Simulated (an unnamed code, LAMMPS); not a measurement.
## Al55Cu45 (at. %) with crystalline order left by the classical run (74 atoms): cheaper and dearer calculations compared

One fixed geometry of Al55Cu45 (at. %) with crystalline order left by the classical run (74 atoms) is solved on a ladder of settings. A setting counts as converged where the r.m.s. difference of forces stays under 1 % of the r.m.s. force.

Main program and level: unnamed code; Kohn-Sham DFT, PBE, PAW (set soft_2), plane waves.

## Step 1: The structure

The cell holds 74 atoms: 41 Al and 33 Cu. Cell: a = 10.231 Å, b = 10.231 Å, c = 10.231 Å, α = 90.0°, β = 90.0°, γ = 90.0°. 74 atoms (41 Al, 33 Cu) placed at random at 4.42 g/cm³, melted at 1800 K for 10 ps at fixed volume with the EAM Al-Cu potential (Cai and Ye, Phys. Rev. B 54, 8398 (1996)). Quenched from 1800 K to 300 K at 5 K/ps and zero pressure, held 5 ps.

Limits known from the start: The quench rate of 5 K/ps is many orders above laboratory rates, so the cell is likely richer in defects and strain than a real sample. The network of bonds at the start is that of the classical potential that made the cell, and needn't be the one that DFT or experiment would give.

## Step 2: Making the structure

A classical potential supplies the starting structure, since it reaches far longer times than DFT.

This step: classical MD, EAM Al-Cu potential (Cai and Ye, Phys. Rev. B 54, 8398 (1996)) (LAMMPS 22 Jul 2025 - Update 4).

Input file in.lmp:

```
# melt-quench of Al41Cu33
units metal
atom_style atomic
boundary p p p
region box block 0 10.6335 0 10.6335 0 10.6335
create_box 2 box
mass 1 26.9815   # Al
mass 2 63.5460   # Cu
create_atoms 1 random 41 371645 NULL overlap 1.82 maxtry 2000
create_atoms 2 random 33 371652 NULL overlap 1.82 maxtry 2000
pair_style eam/alloy
pair_coeff * * AlCu.eam.alloy Al Cu
neigh_modify delay 0 every 1 check yes
thermo_style custom step time temp pe press density
thermo_modify norm yes
timestep 0.002
thermo 100
min_style cg
minimize 1e-4 1e-4 200 2000
reset_timestep 0
velocity all create 1800 371646 mom yes dist gaussian
fix lim all nve/limit 0.05
fix lan all langevin 1800 1800 0.2 371647 zero yes
thermo 500
run 1000 post no
unfix lim
unfix lan
thermo 833
fix md all nvt temp 1800 1800 0.2
run 5000 post no
unfix md
thermo 15000
fix md all npt temp 1800 300 0.2 iso 0 0 2
run 150000 post no
unfix md
thermo 1250
fix md all npt temp 300 300 0.2 iso 0 0 2
run 2500 post no
unfix md
write_dump all custom glass.dump id type xs ys zs modify sort id
```

Command:

```bash
lmp -in in.lmp -log none -nocite
```

Numbers of over 12 decimals in the logs are rounded to 6 here.

Log:

```text
LAMMPS (22 Jul 2025 - Update 4)
Created orthogonal box = (0 0 0) to (10.6335 10.6335 10.6335)
Created 41 atoms
Created 33 atoms
   Step          Time           Temp          PotEng         Press         Density
         0   0              0             -1.9627521      393921.07      4.4240014
        75   0.15           0             -3.4832551     -80155.301      4.4240014
Minimization stats:
  Stopping criterion = energy tolerance
  Energy initial, next-to-last, final =
     -1.96275212454974  -3.48301174676706  -3.48325514604987
  Force two-norm initial, final = 68.442337 0.23649046
  Iterations, force evaluations = 75 100
   Step          Time           Temp          PotEng         Press         Density
         0   0              1800          -3.4832551     -65066.651      4.4240014
       500   1              1837.0946     -3.2647388      35050.7        4.4240014
[... 5 lines left out ...]
      2499   4.998          1947.5313     -3.2747104      31963.721      4.4240014
      3332   6.664          1713.3579     -3.2582016      35280.308      4.4240014
      4165   8.33           1738.9092     -3.2169227      49587.873      4.4240014
      4998   9.996          1462.5369     -3.2533129      27861.263      4.4240014
      5831   11.662         1710.0808     -3.2686792      35730.497      4.4240014
[... 1 line left out ...]
   Step          Time           Temp          PotEng         Press         Density
[... 12 lines left out ...]
   Step          Time           Temp          PotEng         Press         Density
    156000   312            285.34232     -3.5338665     -3623.8495      4.9085808
    156250   312.5          338.40869     -3.528724      -1633.2393      4.9084673
    157500   315            291.54806     -3.527674       8700.3642      4.9644504
    158500   317            322.30935     -3.5286098      9479.6315      4.9672815
```

## Step 3: Plane-wave single point

The first run fixes the reference, at a cutoff of 420 eV.

Input file input.yaml:

```yaml
crystal:
  lattice:
    - [10.23077, 0.0, 0.0]
    - [0.0, 10.23077, 0.0]
    - [0.0, 0.0, 10.23077]
  atoms:
    - { symbol: Al, position: [0.92547, 0.10423, 0.59036] }
    - { symbol: Al, position: [0.87565, 0.30846, 0.75945] }
    - { symbol: Al, position: [0.64992, 0.94029, 0.93602] }
    - { symbol: Al, position: [0.9112, 0.78021, 0.58739] }
    - { symbol: Al, position: [0.86367, 0.94319, 0.77457] }
    - { symbol: Al, position: [0.62339, 0.34836, 0.29946] }
    - { symbol: Al, position: [0.65896, 0.49357, 0.7552] }
    - { symbol: Al, position: [0.66299, 0.75309, 0.71283] }
    - { symbol: Al, position: [0.97205, 0.60646, 0.38621] }
    - { symbol: Al, position: [0.45478, 0.94246, 0.07757] }
    - { symbol: Al, position: [0.24182, 0.4527, 0.049] }
    - { symbol: Al, position: [0.34884, 0.94974, 0.48472] }
    - { symbol: Al, position: [0.01479, 0.94176, 0.00742] }
    - { symbol: Al, position: [0.19584, 0.61958, 0.23862] }
    - { symbol: Al, position: [0.06596, 0.75812, 0.80255] }
    - { symbol: Al, position: [0.08485, 0.31602, 0.61893] }
    - { symbol: Al, position: [0.14436, 0.12811, 0.45278] }
    - { symbol: Al, position: [0.81852, 0.95803, 0.164] }
    - { symbol: Al, position: [0.93401, 0.3384, 0.40324] }
    - { symbol: Al, position: [0.3323, 0.74324, 0.65307] }
    - { symbol: Al, position: [0.09066, 0.45662, 0.83858] }
    - { symbol: Al, position: [0.43524, 0.285, 0.09477] }
    - { symbol: Al, position: [0.17858, 0.95386, 0.25908] }
    - { symbol: Al, position: [0.76472, 0.55618, 0.50644] }
    - { symbol: Al, position: [0.47086, 0.12521, 0.87558] }
    - { symbol: Al, position: [0.08032, 0.0915, 0.81064] }
    - { symbol: Al, position: [0.51522, 0.4949, 0.52993] }
    - { symbol: Al, position: [0.30748, 0.46366, 0.66306] }
    - { symbol: Al, position: [0.80044, 0.56787, 0.20141] }
    - { symbol: Al, position: [0.03741, 0.26439, 0.00545] }
    - { symbol: Al, position: [0.10529, 0.58984, 0.60741] }
    - { symbol: Al, position: [0.38414, 0.79173, 0.26925] }
    - { symbol: Al, position: [0.64375, 0.74745, 0.11941] }
    - { symbol: Al, position: [0.38368, 0.1194, 0.28144] }
    - { symbol: Al, position: [0.50166, 0.93119, 0.70359] }
    - { symbol: Al, position: [0.83087, 0.72843, 0.95154] }
    - { symbol: Al, position: [0.78152, 0.13128, 0.34916] }
    - { symbol: Al, position: [0.53721, 0.1167, 0.5008] }
    - { symbol: Al, position: [0.60564, 0.50175, 0.05489] }
    - { symbol: Al, position: [0.58897, 0.9464, 0.30494] }
    - { symbol: Al, position: [0.25796, 0.09373, 0.03851] }
    - { symbol: Cu, position: [0.02124, 0.44343, 0.18592] }
    - { symbol: Cu, position: [0.83649, 0.12291, 0.96935] }
    - { symbol: Cu, position: [0.5304, 0.75755, 0.50635] }
    - { symbol: Cu, position: [0.99215, 0.77397, 0.19989] }
    - { symbol: Cu, position: [0.0446, 0.62543, 0.00944] }
    - { symbol: Cu, position: [0.66428, 0.29731, 0.92049] }
    - { symbol: Cu, position: [0.814, 0.29008, 0.15307] }
    - { symbol: Cu, position: [0.40752, 0.6275, 0.0972] }
    - { symbol: Cu, position: [0.57747, 0.61518, 0.29892] }
    - { symbol: Cu, position: [0.51426, 0.29822, 0.69455] }
    - { symbol: Cu, position: [0.00398, 0.12738, 0.22968] }
    - { symbol: Cu, position: [0.21925, 0.79101, 0.04713] }
    - { symbol: Cu, position: [0.85091, 0.45619, 0.97693] }
    - { symbol: Cu, position: [0.38389, 0.45133, 0.2829] }
    - { symbol: Cu, position: [0.70385, 0.30784, 0.54932] }
    - { symbol: Cu, position: [0.46676, 0.74447, 0.89126] }
    - { symbol: Cu, position: [0.7113, 0.9476, 0.53446] }
    - { symbol: Cu, position: [0.16844, 0.43627, 0.41941] }
    - { symbol: Cu, position: [0.31072, 0.12445, 0.65862] }
    - { symbol: Cu, position: [0.13934, 0.78418, 0.42771] }
    - { symbol: Cu, position: [0.27399, 0.93261, 0.84192] }
    - { symbol: Cu, position: [0.19488, 0.27351, 0.21981] }
    - { symbol: Cu, position: [0.26658, 0.28203, 0.84905] }
    - { symbol: Cu, position: [0.95424, 0.93079, 0.39175] }
    - { symbol: Cu, position: [0.43837, 0.4521, 0.87771] }
    - { symbol: Cu, position: [0.88824, 0.56941, 0.73262] }
    - { symbol: Cu, position: [0.13831, 0.93674, 0.61816] }
    - { symbol: Cu, position: [0.36354, 0.29643, 0.47404] }
    - { symbol: Cu, position: [0.25867, 0.63317, 0.8765] }
    - { symbol: Cu, position: [0.32529, 0.62897, 0.4483] }
    - { symbol: Cu, position: [0.6983, 0.13416, 0.70603] }
    - { symbol: Cu, position: [0.61959, 0.12862, 0.12829] }
    - { symbol: Cu, position: [0.77586, 0.76833, 0.3539] }
kpoints:
  mp_grid: { grid: [2, 2, 2] }
hamiltonian:
  xc: pbe
scf:
  occupations: { method: fermi_dirac, width: 0.1 }
output:
  forces: true
  stress: true
  populations: true
  dos:
    method: { smearing: { sigma: 0.15 } }
    de: 0.1
    projected: { site_lists: { Al: [Al], Cu: [Cu] } }
  eigenvalues: true
  write_density: true
  write_potential: true
  volumetric_format: npy
  elf: true
```

Command:

```bash
dft run input.yaml --threads 4 --pin off --max-ram 8192MiB --backend cpu --events-out ev --progress --plain --runs-dir out
```

Log:

```text
Engine: dft, aarch64-unknown-linux-gnu
Pseudopotentials: kind: paw
Pseudopotential: Al, paw, valence charge 3, recommended cutoff 420 eV (normal), Al.paw
Pseudopotential: Cu, paw, valence charge 19, recommended cutoff 420 eV (normal), Cu.paw
[... 5 lines on functional and potentials left out ...]
Crystal: 74 atoms, lattice volume = 1070.841 Å³
Basis set: ecut = 420 eV, 20863 PW (Γ), exchange–correlation on 144×144×144 points (8 copies of the dense FFT grid, shifted against one another)
Bands: 450, of which v1, the nominal top of the filled ones, is band 375 counted from 1 (374 counted from 0)
Symmetry: 1 space group operations
Space group: P1 (ITA 1), of the structure as read, at distance tolerance 1.0e-4 Å
k-points: 8
[... 5 lines on functional and potentials left out ...]
Initial density: superposition of atomic densities (neutral atoms: chi_scale 0, normalization atom), corrected by the library's trained network
Initial wavefunctions: pseudopotential atomic-orbital guess
Functional: x = pbe(κ = 0.804, μ = 0.219515), c = pbe(β = 0.066725)
SCF iter   1: F=—  HF=-240669.964432 eV  |F-HF|=—  |Δ(HF+E_count)|=         —  Δρ=2.79e-3  dr2=1.34e-1  ethr=1.77e-3  ⟨swp⟩=5.5  Hψ=13769  notcnv=0  defer=193
preconditioner: auto → Kerker (q_TF=auto, 2.571 Å⁻¹)  [metal: Δε(μ)=0.009 eV  Ē_g=6.597 eV  σ=0.100 eV  W_gap=0.02  n_scr=304 (ndim 8)  ℏωp=25.0 eV  f_vac=0.000  D(μ)=25.53/eV (n_scr^D=170)]
SCF iter   2: F=—  HF=-240669.959375 eV  |F-HF|=—  |Δ(HF+E_count)|=   5.06e-3  Δρ=1.33e-3  dr2=4.78e-2  ethr=1.79e-5  ⟨swp⟩=2.0  Hψ=4202  notcnv=0  defer=200
SCF iter   3: F=—  HF=-240669.955283 eV  |F-HF|=—  |Δ(HF+E_count)|=   4.09e-3  Δρ=1.11e-3  dr2=2.00e-2  ethr=6.38e-6  ⟨swp⟩=2.0  Hψ=4814  notcnv=0  defer=200
SCF iter   4: F=—  HF=-240669.952095 eV  |F-HF|=—  |Δ(HF+E_count)|=   3.19e-3  Δρ=1.62e-4  dr2=1.13e-3  ethr=2.67e-6  ⟨swp⟩=2.2  Hψ=4852  notcnv=0  defer=200
SCF iter   5: F=—  HF=-240669.951993 eV  |F-HF|=—  |Δ(HF+E_count)|=   1.02e-4  Δρ=1.28e-4  dr2=2.04e-4  ethr=1.51e-7  ⟨swp⟩=2.1  Hψ=4957  notcnv=0  defer=200
SCF iter   6: F=—  HF=-240669.951971 eV  |F-HF|=—  |Δ(HF+E_count)|=   2.17e-5  Δρ=9.41e-5  dr2=6.28e-5  ethr=2.72e-8  ⟨swp⟩=2.0  Hψ=5095  notcnv=0  defer=200
SCF iter   7: F=—  HF=-240669.952416 eV  |F-HF|=—  |Δ(HF+E_count)|=   4.45e-4  Δρ=1.54e-5  dr2=6.15e-6  ethr=8.38e-9  ⟨swp⟩=2.0  Hψ=6359  notcnv=0  defer=200
SCF iter   8: F=—  HF=-240669.952416 eV  |F-HF|=—  |Δ(HF+E_count)|=   4.77e-8  Δρ=1.36e-5  dr2=1.76e-6  ethr=8.20e-10  ⟨swp⟩=2.0  Hψ=6364  notcnv=0  defer=200
SCF iter   9: F=—  HF=-240669.952416 eV  |F-HF|=—  |Δ(HF+E_count)|=   2.99e-7  Δρ=8.04e-6  dr2=6.87e-7  ethr=2.35e-10  ⟨swp⟩=2.0  Hψ=6360  notcnv=0  defer=200
SCF iter  10: F=-240669.952416 eV  HF=-240669.952416 eV  |F-HF|=3.18e-8  |Δ(HF+E_count)|=   8.73e-8  Δρ=1.30e-6  dr2=4.81e-8  ethr=1.33e-11  ⟨swp⟩=12.1  Hψ=26593  notcnv=0
SCF 1 converged in 10 iterations: F = -240669.952416 eV  dr2 = 4.81e-8
  greatest PAW one-centre occupation: 1.000 electrons in one spin orbital (limit 2), on the Cu atom at site 56 (counted from 0), in its partial waves of l = 0
SCF converged after 10 iterations
Free energy (F): -240669.952416 eV
Harris-Foulkes:  -240669.952416 eV  (|F-HF|=3.18e-8)
Internal energy: -240669.111157 eV  (E = F + TS)
E sigma→0 (E₀):  -240669.531787 eV
Entropy (-TS):   -0.841259 eV (-11.368 meV/atom)
Fermi energy:    11.267026 eV
--- Per-component energies (eV) ---
  E_band       = -14873.194616
  E_kinetic    = 10833.335339
  E_local      = -205563.568529  (includes V_loc(G=0)·N_el)
  E_nonlocal   = 13254.726093
  E_hartree    = 93316.589207
  E_xc         = -4588.040350
  E_vxc        = -5005.567640  (∫ρ·V_xc dr)
  E_paw        = -74016.864196  (= ΣΔE_a)
  E_vpaw       = -15025.295711  (= ΣTr[D̂ρ^β])
  E_aug_tail   = 0.009093  (compensation charges beyond the density's cutoff)
  E_ewald      = -73905.297815
  E_smearing   = -0.841259  (= −TS)
  E_closure    = -0.000000  (closes the sum)
  Σ components = -240669.952416   (vs F -240669.952416, Δ=0.00e0)
--- Forces (eV/Å), atoms counted from 1 ---
  atom   1  Al    -0.50650197     0.12031905    -0.54770136
  atom   2  Al    -0.73612691     0.00788540     0.61502878
  atom   3  Al     1.09951788    -0.01181333    -0.73673966
  atom   4  Al     0.13916729    -0.04382236    -0.71381953
  atom   5  Al    -0.58798392     0.06560647     0.81992964
  atom   6  Al    -0.37039476     0.05168129     0.33693624
  atom   7  Al    -0.00520181    -0.22419556     0.53765867
  atom   8  Al     0.99103650    -1.02338752     0.42683502
  atom   9  Al     0.73638272     0.02906733    -0.50659316
  atom  10  Al    -0.81914530    -0.37673985    -0.12067708
  atom  11  Al    -0.03830801    -0.24176747    -0.12430263
  atom  12  Al    -0.58255643    -0.59762367    -0.34159232
  atom  13  Al     0.58876288    -0.28533942     0.22250392
  atom  14  Al    -0.44377874     0.09438851    -0.09396839
[...]
atom  73  Cu     0.29328451     0.02085017     0.01387889
  atom  74  Cu    -0.33636070    -0.10908509    -0.11089491
  max |Σ_I F_I| component: 5.05e-5 eV/Å
--- Stress (GPa, compression-positive) ---
        0.144853       0.244743      -0.531266
        0.244743       0.731165       0.478545
       -0.531266       0.478545      -0.845184
  P = ⅓ Tr σ = 0.0103 GPa (0.103 kbar)
--- Band table (eV; the first three rows and the last of 8) ---
  k-point 0: bands = ["-102.2609", "-102.1644", "-102.1611", "-102.1144", [... 434 levels ...], "15.6789", "15.7312", "15.8244", "15.8915", "15.9400", "16.0093", "16.0630", "16.1156", "16.2400", "16.3204", "16.3394", "16.3703"]
[...]
--- Löwdin populations: 74 sites ---
  site symbol       q [e]
     0     Al      3.2472
     1     Al      3.3520
     2     Al      3.1657
[...]
73     Cu     18.4141
  spilling = 0.007233 (of n_electrons = 750.000000)
```

It took 3.9 min on 4 threads of Arm Neoverse V1, shared host; peak memory 5.9 GiB; 15 min of CPU time.

Reading the cycles: dr2 is the Hartree energy of the density residual (eV), the measure of convergence; HF is the Harris–Foulkes estimate of the energy, which meets the free energy F at convergence.

The program notes that it cut back its work space to fit the memory limit.

Read from the output:

```yaml
free_energy: -240669.9524 eV
free_energy_per_atom: -3252.2967 eV/atom
scf_cycles: 10
pressure: 0.01028 GPa
r_m_s_force_component: 0.4399 eV/Å
longest_force: 1.487 eV/Å
fermi_energy: 11.27 eV
levels_partly_filled_by_over_2_per_cent: 79
spilling_of_the_projection: 0.007233
```

The r.m.s. force component of 0.44 eV/Å and the pressure of 0.010 GPa set the scale for the differences below.

## Step 4: Functional RPBE

This functional strengthens the gradient correction of exchange, which tends to weaken binding against PBE.

This step: Kohn-Sham DFT, RPBE, PAW (set soft_2), plane waves (unnamed code).

input.yaml, the sections that differ from step 3:

```yaml
hamiltonian:
  xc: rpbe
output:
  forces: true
  stress: true
  populations: intrinsic
  dos:
    method: { smearing: { sigma: 0.1 } }
    de: 0.1
    projected: { site_lists: { Al: [Al], Cu: [Cu] } }
  eigenvalues: true
# crystal, kpoints, scf: as in step 3
```

Log:

```text
[...]
Crystal: 74 atoms, lattice volume = 1070.841 Å³
Basis set: ecut = 420 eV, 20863 PW (Γ), exchange–correlation on 144×144×144 points (8 copies of the dense FFT grid, shifted against one another)
Bands: 450, of which v1, the nominal top of the filled ones, is band 375 counted from 1 (374 counted from 0)
Symmetry: 1 space group operations
[...]
k-points: 8
[...]
SCF iter   1: F=—  HF=-240961.702296 eV  |F-HF|=—  |Δ(HF+E_count)|=         —  Δρ=6.41e-3  dr2=3.27e-1  ethr=1.77e-3  ⟨swp⟩=5.5  Hψ=13771  notcnv=0  defer=196
[...]
SCF iter   9: F=—  HF=-240961.657547 eV  |F-HF|=—  |Δ(HF+E_count)|=   1.28e-7  Δρ=9.32e-6  dr2=7.22e-7  ethr=2.02e-10  ⟨swp⟩=2.0  Hψ=6362  notcnv=0  defer=203
SCF iter  10: F=-240961.657547 eV  HF=-240961.657547 eV  |F-HF|=6.33e-8  |Δ(HF+E_count)|=   1.19e-7  Δρ=2.16e-6  dr2=6.95e-8  ethr=1.33e-11  ⟨swp⟩=8.6  Hψ=17049  notcnv=0
SCF 1 converged in 10 iterations: F = -240961.657547 eV  dr2 = 6.95e-8
[...]
SCF converged after 10 iterations
Free energy (F): -240961.657547 eV
[...]
Internal energy: -240960.818493 eV  (E = F + TS)
E sigma→0 (E₀):  -240961.238020 eV
Entropy (-TS):   -0.839054 eV (-11.339 meV/atom)
Fermi energy:    11.392140 eV
[...]
Σ components = -240961.657547   (vs F -240961.657547, Δ=0.00e0)
--- Forces (eV/Å), atoms counted from 1 ---
  atom   1  Al    -0.50029420     0.15705324    -0.57016883
  atom   2  Al    -0.69994478     0.00094895     0.61358084
  atom   3  Al     1.13517873    -0.03398447    -0.76962091
  atom   4  Al     0.13741882    -0.06850916    -0.70328449
[...]
atom  74  Cu    -0.36248030    -0.11341040    -0.10887737
  max |Σ_I F_I| component: 4.49e-5 eV/Å
--- Stress (GPa, compression-positive) ---
        2.913626       0.234966      -0.574347
        0.234966       3.381937       0.467498
       -0.574347       0.467498       1.850214
  P = ⅓ Tr σ = 2.7153 GPa (27.153 kbar)
--- Band table (eV; the first three rows and the last of 8) ---
[...]
--- intrinsic populations: 74 sites ---
  site symbol       q [e]
     0     Al      3.3307
     1     Al      3.4497
     2     Al      3.2342
[...]
73     Cu     18.4608
  spilling = 0.000000 (of n_electrons = 750.000000)
```

The job ended after 3.6 min (4 threads; peak memory 5.9 GiB; 14 min of CPU time).

Forces differ from the reference by 29 meV/Å r.m.s., 6.5 % of their size; the pressure by +2.7 GPa.

(Part 1 of 3 ends here.)

[Logs are printed without paths, hosts, clocks, repeated set-up lines and the standing remarks that a program may print on its own settings, such as how far it seeks lower states.]

[Hosts, paths, dates, database ids (printed as entryN), source tags and the programs' standing remarks are cut or masked in the printed files.]
